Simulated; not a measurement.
# Quasiparticle gap of MoSSe/MoSSe (bilayer of trigonal-prismatic sheets)

How far does one-shot GW move the PBE gap of MoSSe/MoSSe (bilayer of trigonal-prismatic sheets)?

Main program and level: unnamed code; PBE, then G0W0 on it, plane waves, PAW.

### Step 1. The structure

The cell holds 6 atoms: 2 Mo, 2 S and 2 Se. Cell: a = 3.214 Å, b = 3.214 Å, c = 42.100 Å, α = 90.0°, β = 90.0°, γ = 120.0°. Regions: layer 1 (MoSSe), 3 atoms (1 Mo, 1 S and 1 Se); layer 2 (MoSSe), 3 atoms (1 Mo, 1 S and 1 Se). Vacuum lies along c.

The structure was relaxed with PBE-D3(BJ). The runs that relaxed it are not among those shown. The Coulomb interaction is cut off across the vacuum.

### Step 2. The PBE band structure

Levels along a band path, at the cheap level, show where the edges lie and whether the meshes to come will hold them.

This step: DFT, PBE, plane waves, PAW; PAW set soft_1.

File input.yaml:

```yaml
crystal:
  lattice:
    - [3.2141759517, 0.0, 0.0]
    - [-1.6070879759, 2.7835580264, 0.0]
    - [0.0, 0.0, 42.1]
  atoms:
    - { symbol: Mo, position: [0.3333333333, 0.6666666667, 0.4283084347] }
    - { symbol: S, position: [0.6666666667, 0.3333333333, 0.4647256237] }
    - { symbol: Se, position: [0.6666666667, 0.3333333333, 0.3877092541] }
    - { symbol: Mo, position: [0.6666666667, 0.3333333333, 0.5758482621] }
    - { symbol: S, position: [0.3333333333, 0.6666666667, 0.6122907459] }
    - { symbol: Se, position: [0.3333333333, 0.6666666667, 0.5352628189] }
  periodic: [true, true, false]
kpoints:
  mp_grid: { grid: [9, 9, 1] }
  band_path:
    path:
      - [0, 0, 0]
      - [0.5, 0, 0]
      - [0.3333333333333, 0.3333333333333, 0]
      - [0, 0, 0]
    npoints: 10
hamiltonian:
  xc: pbe
  pseudopotentials: { kind: paw, paw: { folder: soft_1 } }
scf:
  occupations: { method: fermi_dirac, width: 0.02 }
  n_extra_bands: 6
output:
  eigenvalues: true
  write_density: true
  write_potential: true
  elf: true
  volumetric_format: npy
```

The run is started by

```console
dft run input.yaml --threads 4 --pin off --max-ram 17510MiB --backend cpu --events-out ev --progress --plain --runs-dir out
```

Numbers of over 12 decimals in the logs are rounded to 6 here.

Output:

```text
scf.n_extra_bands = 6 over 36 filled bands (N_el = 72.0): the run solves 42 bands
Engine: dft, x86_64-unknown-linux-gnu
Pseudopotentials: kind: paw
Pseudopotential: Mo, paw, valence charge 14, recommended cutoff 420 eV (normal), soft_1/Mo.paw
Pseudopotential: S, paw, valence charge 6, recommended cutoff 420 eV (normal), soft_1/S.paw
Pseudopotential: Se, paw, valence charge 16, recommended cutoff 420 eV (normal), soft_1/Se.paw
Functional definition: PBE
  parameter kappa = 0.804
  parameter beta = 0.066725
  exchange = pbe_x(kappa = kappa, mu = beta*pi^2/3)
  correlation = pbe_c(beta = beta)
Crystal: 6 atoms, lattice volume = 376.662 Å³
Basis set: ecut = 420 eV, 7473 PW (Γ)
Bands: 42, of which v1, the nominal top of the filled ones, is band 36 counted from 1 (35 counted from 0)
Symmetry: 6 space group operations
Space group: P3m1 (ITA 156), of the structure as read, at distance tolerance 7.2e-5 Å
k-points: 12 of 81 (time reversal used)
Non-local potential: Mo, projectors of the file, l = 0: 3, l = 1: 2, l = 2: 2, l = 3: 1
Non-local potential: S, projectors of the file, l = 0: 2, l = 1: 2, l = 2: 1
Non-local potential: Se, projectors of the file, l = 0: 2, l = 1: 2, l = 2: 3, l = 3: 1
PAW form: soft (Blöchl's): semilocal exchange-correlation on the pseudo side does not see the compensation charge
PAW one-centre angular grid: Mo, 590 points (default); XC on 64 Gauss nodes
PAW one-centre angular grid: S, 110 points (default); XC on 64 Gauss nodes
PAW one-centre angular grid: Se, 590 points (default); XC on 64 Gauss nodes
Initial density: superposition of atomic densities (neutral atoms: chi_scale 0, normalization atom)
Initial wavefunctions: pseudopotential atomic-orbital guess
Functional: x = pbe(κ = 0.804, μ = 0.219515), c = pbe(β = 0.066725)
SCF iter   1: F=—  HF=-22661.420186 eV  |F-HF|=—  |Δ(HF+E_count)|=         —  Δρ=4.30e-2  dr2=1.09e1  ethr=3.10e-3  ⟨swp⟩=15.8  Hψ=3330  notcnv=0
preconditioner: auto → Resta (q_TF=auto, 2.071 Å⁻¹)  ε∞=2.9  [insulator: Δε(μ)=1.226 eV  Ē_g=8.349 eV  σ=0.020 eV  W_gap=1.00  n_scr=26 (ndim 8)  ℏωp=11.5 eV  f_vac=0.687  D(μ)=0.00/eV (n_scr^D=0)  ε∞_Penn≈2.9  vacuum switching on, ρ_ref=5.1e-3 e/Å³]
SCF iter   2: F=—  HF=-22660.088114 eV  |F-HF|=—  |Δ(HF+E_count)|=    1.33e0  Δρ=2.63e-2  dr2=8.81e0  ethr=3.10e-3  ⟨swp⟩=4.9  Hψ=1421  notcnv=0  defer=18
preconditioner: auto → LDOS  [insulator: Δε(μ)=0.080 eV  Ē_g=7.271 eV  σ=0.020 eV  W_gap=0.67  n_scr=26 (ndim 8)  ℏωp=11.5 eV  f_vac=0.688  D(μ)=1.08/eV (n_scr^D=8)  ε∞_Penn≈3.5  β→1.0]
SCF iter   3: F=—  HF=-22659.371574 eV  |F-HF|=—  |Δ(HF+E_count)|=   7.17e-1  Δρ=1.30e-2  dr2=2.93e0  ethr=3.10e-3  ⟨swp⟩=4.8  Hψ=1152  notcnv=0  defer=15
SCF iter   4: F=—  HF=-22659.105849 eV  |F-HF|=—  |Δ(HF+E_count)|=   2.66e-1  Δρ=6.45e-3  dr2=1.14e0  ethr=3.10e-3  ⟨swp⟩=4.1  Hψ=985  notcnv=0  defer=14
SCF iter   5: F=—  HF=-22658.999183 eV  |F-HF|=—  |Δ(HF+E_count)|=   1.07e-1  Δρ=2.97e-3  dr2=1.16e-1  ethr=1.58e-3  ⟨swp⟩=4.1  Hψ=936  notcnv=0  defer=15
SCF iter   6: F=—  HF=-22658.999976 eV  |F-HF|=—  |Δ(HF+E_count)|=   7.93e-4  Δρ=1.84e-3  dr2=8.82e-2  ethr=1.61e-4  ⟨swp⟩=4.2  Hψ=928  notcnv=0  defer=16
SCF iter   7: F=—  HF=-22658.992416 eV  |F-HF|=—  |Δ(HF+E_count)|=   7.56e-3  Δρ=5.18e-4  dr2=5.76e-3  ethr=1.22e-4  ⟨swp⟩=2.8  Hψ=673  notcnv=0  defer=16
SCF iter   8: F=—  HF=-22658.992528 eV  |F-HF|=—  |Δ(HF+E_count)|=   1.12e-4  Δρ=2.50e-4  dr2=2.58e-4  ethr=8.01e-6  ⟨swp⟩=3.6  Hψ=1010  notcnv=0  defer=15
SCF iter   9: F=—  HF=-22658.992601 eV  |F-HF|=—  |Δ(HF+E_count)|=   7.31e-5  Δρ=1.69e-4  dr2=3.65e-4  ethr=3.58e-7  ⟨swp⟩=3.0  Hψ=1094  notcnv=0  defer=15
SCF iter  10: F=—  HF=-22658.992584 eV  |F-HF|=—  |Δ(HF+E_count)|=   1.75e-5  Δρ=7.44e-5  dr2=8.28e-5  ethr=3.58e-7  ⟨swp⟩=2.8  Hψ=795  notcnv=0  defer=15
SCF iter  11: F=—  HF=-22658.992571 eV  |F-HF|=—  |Δ(HF+E_count)|=   1.30e-5  Δρ=1.89e-5  dr2=1.95e-6  ethr=1.15e-7  ⟨swp⟩=2.9  Hψ=813  notcnv=0  defer=15
SCF iter  12: F=—  HF=-22658.992571 eV  |F-HF|=—  |Δ(HF+E_count)|=   2.34e-7  Δρ=6.06e-6  dr2=1.32e-7  ethr=2.71e-9  ⟨swp⟩=3.7  Hψ=1065  notcnv=0  defer=15
SCF iter  13: F=—  HF=-22658.992571 eV  |F-HF|=—  |Δ(HF+E_count)|=   7.70e-8  Δρ=2.72e-6  dr2=1.63e-7  ethr=1.39e-10  ⟨swp⟩=17.0  Hψ=2051  notcnv=0
SCF iter  14: F=—  HF=-22658.992571 eV  |F-HF|=—  |Δ(HF+E_count)|=  1.86e-10  Δρ=1.93e-6  dr2=1.08e-7  ethr=1.83e-10  ⟨swp⟩=2.7  Hψ=669  notcnv=0
SCF iter  15: F=-22658.992571 eV  HF=-22658.992571 eV  |F-HF|=1.46e-8  |Δ(HF+E_count)|=   9.16e-9  Δρ=1.08e-6  dr2=1.63e-8  ethr=1.39e-10  ⟨swp⟩=2.9  Hψ=940  notcnv=0
SCF 1 converged in 15 iterations: F = -22658.992571 eV  dr2 = 1.63e-8
  greatest PAW one-centre occupation: 1.000 electrons in one spin orbital (limit 2), on the Se atom at site 5 (counted from 0), in its partial waves of l = 2
NSCF: frozen V_eff on 31 k-points
WARN: The output density's exchange-correlation potential varies sharply where the density is thin. Do not read a vacuum level from v_tot or v_xc, or from such a field of the output density. On a cell that repeats whose density bears no net charge and no dipole along the vacuum's axis use v_es (v_loc + v_h of the components); under efield.dipole_correction with no amplitude use v_es + v_field, which holds any externa [...]
SCF converged after 15 iterations
Free energy (F): -22658.992571 eV
Harris-Foulkes:  -22658.992571 eV  (|F-HF|=1.46e-8)
Internal energy: -22658.992571 eV  (E = F + TS)
E sigma→0 (E₀):  -22658.992571 eV
Fermi energy:    -4.709734 eV
--- Per-component energies (eV) ---
  E_band       = -2194.196051
  E_kinetic    = 1279.732116
  E_local      = -357213.883541  (includes V_loc(G=0)·N_el)
  E_nonlocal   = -343.194281
  E_hartree    = 177792.495396
  E_xc         = -702.109488
  E_vxc        = -787.895059  (∫ρ·V_xc dr)
  E_paw        = -11900.362867  (= ΣΔE_a)
  E_vpaw       = -713.942283  (= ΣTr[D̂ρ^β])
  E_aug_tail   = -0.000641  (compensation charges beyond the density's cutoff)
  E_ewald      = 168428.330734
  E_smearing   = -0.000000  (= −TS)
  E_closure    = -0.000000  (closes the sum)
  Σ components = -22658.992571   (vs F -22658.992571, Δ=0.00e0)
--- Band table (eV; the first three rows and the last of 12) ---
  k-point 0: bands = [... 32 lower, -6.4422, -6.4422, -5.7636, -5.1388, -3.0794, -3.0794, -2.7202, -2.7202, ... 2 higher]
  k-point 1: bands = [... 32 lower, -6.6693, -6.4800, -5.7595, -5.3573, -3.3961, -3.1960, -3.0531, -2.7163, ... 2 higher]
  k-point 2: bands = [... 32 lower, -6.7752, -6.7067, -6.3549, -5.8543, -3.9840, -3.4712, -3.3850, -2.8816, ... 2 higher]
  k-point 11: bands = [... 32 lower, -7.9258, -7.4354, -5.9520, -5.3112, -4.2611, -3.6187, -3.2704, -2.5695, ... 2 higher]
```

The job ended after 11 s (4 threads of Intel Xeon Platinum 8375C at 2.90GHz (Ice Lake), shared host; peak memory 0.89 GiB).

Reading the cycles: dr2 is the Hartree energy of the density residual (eV), the measure of convergence; HF is the Harris–Foulkes estimate of the energy, which meets the free energy F at convergence.

This step gave:

- filled bands: 36
- gap: 0.8709 eV
- valence top at: Γ
- conduction bottom at: k = (0.167, 0.167, 0.000)
- least direct gap: 1.050 eV
- cell height: 42.1 Å
- thickness between outer atoms: 9.455 Å
- ionisation potential (top face): 5.840 eV
- electron affinity (top face): 4.969 eV

The gap is indirect, with the least direct gap 0.18 eV higher.

The electronic bands at the labelled points (eV, zero at the top of the highest nominally filled band):

```
  point  band 33  band 34  band 35  band 36  band 37  band 38  band 39  band 40
      Γ    -1.30    -1.30    -0.62     0.00     2.06     2.06     2.42     2.42
halfway    -1.68    -1.54    -1.38    -0.85     1.12     1.57     1.77     2.23
      M    -1.50    -1.47    -0.85    -0.81     1.39     1.77     2.03     2.46
halfway    -2.42    -2.08    -1.05    -0.40     1.26     1.88     2.09     2.38
      K    -2.79    -2.30    -0.81    -0.17     0.88     1.52     1.87     2.57
halfway    -1.92    -1.41    -1.33    -0.76     0.87     1.48     1.57     2.06
      Γ    -1.30    -1.30    -0.62     0.00     2.06     2.06     2.42     2.42
```

ELF in the ca plane at fractional y = 0.333, with atoms of S and Se and Mo within 0.2 Å of it. It is the smooth field of the valence electrons, not physical close to the nuclei.

Ten even steps from '0' (0.00) to '9' (0.92), each cell a mean:
```
00000000013688877742137889851024553245424553
00000000136899745762258537993001222577742210
00000000147999512653257204994000122664752110
00000000136899745752258647982012332577742321
00000000013678877742236888851135554245334654
00000000000124455322322454310367776422257777
00000000000001122113421221000478776533367888
00000000000134565422223565310367776322247777
```
Columns run along c (16.0 Å, from fractional 0.26 to 0.64 of the cell), rows up along a (3.2 Å). Atoms in or near the plane, at fractional coordinates: S at (0.46, 0.67), Se at (0.39, 0.67), Mo at (0.58, 0.67).

Electrostatic potential energy in the ca plane at fractional y = 0.333, with atoms of S and Se and Mo within 0.2 Å of it. With pseudopotentials it is smooth inside the atoms' cores, unlike the true potential.

Ten even steps from '0' (-50 eV) to '9' (-1 eV), each cell a mean:
```
99999999999997655788887546899999988632378999
99999999999986687578985001599999997200038999
99999999999985898579983020389999996100027999
99999999999986676588885101599999997200048999
99999999999998656788888656899999888643478999
99999999999999888876678899999998778888888889
99999999999999999875568999999987678999988789
99999999999999888886678889999998778887888889
```
Columns run along c (16.0 Å, from fractional 0.26 to 0.64 of the cell; values clipped at the 3rd and 97th percentile), rows up along a (3.2 Å). Atoms in or near the plane, at fractional coordinates: S at (0.46, 0.67), Se at (0.39, 0.67), Mo at (0.58, 0.67).

### Step 3. The quasiparticle correction

Now the one-shot GW correction: screening in the RPA, then the self-energy of the levels asked for. This step takes PAW set soft_1 files.

This step: G0W0 on PBE, plane waves, PAW; PAW set soft_1.

input.yaml, the sections that differ from step 2:

```yaml
kpoints:
  mp_grid: { grid: [6, 6, 1] }
scf:
  occupations: { method: fixed }
  convergence: { dr2_threshold: 1.0e-10 }
gw:
  n_empty_bands: 555
  ecut_chi: 75.0
  qp_bands: [v2, c2]
  qp_kpoints: band_edges
  screening: { model: contour_deformation }
# crystal, hamiltonian: as in step 2
# output: removed
```

Output:

```text
[...]
Crystal: 6 atoms, lattice volume = 376.662 Å³
Basis set: ecut = 420 eV, 7473 PW (Γ)
Bands: 44, of which v1, the nominal top of the filled ones, is band 36 counted from 1 (35 counted from 0)
Symmetry: 6 space group operations
[...]
k-points: 7 of 36 (time reversal used)
[...]
SCF iter   1: F=—  HF=-22661.414430 eV  |F-HF|=—  |Δ(HF+E_count)|=         —  Δρ=4.30e-2  dr2=1.09e1  ethr=3.10e-3  ⟨swp⟩=7.0  Hψ=1485  notcnv=0  defer=36
[...]
SCF iter  17: F=-22658.991996 eV  HF=-22658.991996 eV  |F-HF|=0.00e0  |Δ(HF+E_count)|=  6.55e-11  Δρ=6.30e-8  dr2=6.92e-11  ethr=1.00e-12  ⟨swp⟩=18.6  Hψ=1596  notcnv=0
SCF 1 converged in 17 iterations: F = -22658.991996 eV  dr2 = 6.92e-11
[...]
NSCF: frozen V_eff on 7 k-points
WARN: eigensolver did not converge (k=2): 2 band(s) unlocked after 6 eigensolves, warm-restarted (20 sweeps on the last) at ethr=1.03e-11 eV (storage-precision floor; scheduled 1.00e-12 eV) (lowest unlocked band 594, counted from 0; max residual 5.48e-5 eV among the unlocked bands, 5.48e-5 eV over every band; other slots of this pass that fall short are told together in one closing line; warning suppressed until the next SCF loop or pass starts)
G₀W₀ screening: q 1/7
[... further progress lines ...]
SCF converged after 17 iterations
Free energy (F): -22658.991996 eV
[...]
Internal energy: -22658.991996 eV  (E = F + TS)
E sigma→0 (E₀):  -22658.991996 eV
Fermi energy:    -5.139091 eV
[...]
--- Band table (eV; the first three rows and the last of 7) ---
  k-point 0: bands = [... 32 lower, -6.4427, -6.4427, -5.7633, -5.1391, -3.0772, -3.0772, -2.7168, -2.7168, ... 4 higher]
  k-point 1: bands = [... 32 lower, -6.8160, -6.5513, -5.9857, -5.5873, -3.7660, -3.3193, -3.2482, -2.8881, ... 4 higher]
  k-point 2: bands = [... 32 lower, -6.9748, -6.7812, -6.3354, -6.2313, -3.8647, -3.7487, -3.1733, -3.1028, ... 4 higher]
  k-point 6: bands = [... 32 lower, -7.9248, -7.4358, -5.9483, -5.3105, -4.2590, -3.6195, -3.2684, -2.5659, ... 4 higher]
--- G₀W₀: contour deformation, 7 samples at zero and on the imaginary axis and 1 off it, 36 q-points, 555 empty bands' worth ---
  eigenvalues of the whole cell's RPA ε∞ on this k-mesh (on a slab, of 1 + 4πα/V) = 1.2518, 5.5294, 5.5294; static W/v taken at q = 0 is 0.340976
  band pass: the eigensolver left bands unlocked in 1 slot; of largest residual, k=2: 1 band unlocked, the lowest band 595 (counted from 1), max residual 5.48e-5 eV over all its bands; `*` marks the rows of those k-points, and any row can be off: every row's sums read bands of every k-point
  gw.qp_kpoints: band_edges: 7 of 7 stored k-points solved, in 1 pass; an edge of the gap read off the rows below is read off those points alone
    ik  band        ε_KS         Σx   Σc(E_QP)       V_xc       Z   E_QP_lin       E_QP  E_QP is
     0    35     -5.7633   -18.4110     1.2275   -17.1228  0.7235    -5.8240    -5.8239  root
     0    36     -5.1391   -19.2076     0.7687   -18.4966  0.7256    -5.0814    -5.0813  root
     0    37     -3.0772   -13.8656    -4.0220   -18.4980  0.7214    -2.4550    -2.4668  root
     0    38     -3.0772   -13.8656    -4.0220   -18.4980  0.7214    -2.4550    -2.4668  root
     1    35     -5.9857   -18.6666     1.4448   -17.1253  0.7296    -6.0824    -6.0821  root
     1    36     -5.5873   -19.0997     1.1394   -17.9819  0.7176    -5.5657    -5.5657  root
     1    37     -3.7660   -13.4647    -3.7470   -17.7494  0.7305    -3.2197    -3.2283  root
     1    38     -3.3193   -14.0028    -4.0501   -18.6646  0.7291    -2.6968    -2.7076  root
     2    35     -6.3354   -19.2621     1.7937   -17.3564  0.7246    -6.4477    -6.4474  root *
     2    36     -6.2313   -18.6926     1.4193   -17.2420  0.7121    -6.2627    -6.2626  root *
     2    37     -3.8647   -14.1776    -3.9965   -18.7657  0.7214    -3.2622    -3.2731  root *
     2    38     -3.7487   -15.3637    -4.0126   -20.0358  0.7154    -3.0753    -3.0892  root *
     3    35     -5.9844   -18.4984     1.7933   -16.5104  0.7343    -6.1801    -6.1792  root
     3    36     -5.9480   -17.9465     1.3445   -16.4766  0.7257    -6.0738    -6.0734  root
     3    37     -3.7465   -16.6218    -4.3880   -21.7813  0.7067    -2.9543    -2.9750  root
     3    38     -3.3635   -15.3795    -4.5561   -20.6085  0.7026    -2.6703    -2.6905  root
     4    35     -6.4738   -18.7005     1.9323   -16.5825  0.7255    -6.6605    -6.6595  root
     4    36     -5.9033   -19.3790     1.4574   -17.9098  0.7163    -5.9150    -5.9150  root
     4    37     -4.2651   -13.6140    -3.5774   -17.7165  0.7327    -3.7331    -3.7400  root
     4    38     -3.6622   -13.8895    -3.9140   -18.4110  0.7329    -3.0448    -3.0546  root
     5    35     -6.3307   -19.0171     1.0450   -17.9960  0.7228    -6.3068    -6.3068  root
     5    36     -5.6956   -18.9969     1.0236   -18.0013  0.7218    -5.6676    -5.6676  root
     5    37     -3.8873   -15.1061    -3.9023   -19.6322  0.7179    -3.2516    -3.2635  root
     5    38     -3.3359   -15.5927    -4.4037   -20.6842  0.7066    -2.6307    -2.6482  root
     6    35     -5.9483   -19.0676     0.5515   -18.6193  0.7231    -5.8453    -5.8450  root
     6    36     -5.3105   -19.0386     0.5263   -18.6215  0.7231    -5.2015    -5.2013  root
     6    37     -4.2590   -16.0327    -3.7548   -20.4645  0.7179    -3.5692    -3.5820  root
     6    38     -3.6195   -16.0306    -3.7641   -20.4767  0.7171    -2.9247    -2.9374  root
```

It took 9 min on 4 threads; peak memory 7 GiB; 32 min of CPU time.

This step gave:

* bands summed: 591
* plane waves in the screening matrix: 539
* q-points in the mesh: 36
* G0W0 gap on the mesh: 1.341 eV
* k of the valence top: 0, 0, 0
* k of the conduction bottom: 0.1667, 0.1667, 0
* starting gap on the mesh: 0.8740 eV
* Z at the valence top: 0.7256
* Z at the conduction bottom: 0.7327
* least direct G0W0 gap on the computed points: 1.619 eV

The gap on the mesh goes from 0.87 eV to 1.34 eV, a correction of +0.47 eV. Between the two edge states, bare exchange in place of the xc potential would open the gap by 4.81 eV, and correlation takes back 4.35 eV.

(Part 1 of 2 ends here.)

[Paths, hosts, dates, memory and timing lines, banners, echoed tables and standing remarks are left out of the program output.]

[Logs are printed without paths, hosts, clocks, repeated set-up lines and the standing remarks that a program may print on its own settings, such as how far it seeks lower states.]

[Runs of the session that timed out or met a known fault of the program may be left out.]

[Cells called generated may have been cut or substituted from an entry of the Crystallography Open Database or the Materials Project.]

[Hosts, paths, dates, database ids (printed as entryN), source tags and the programs' standing remarks are cut or masked in the printed files.]
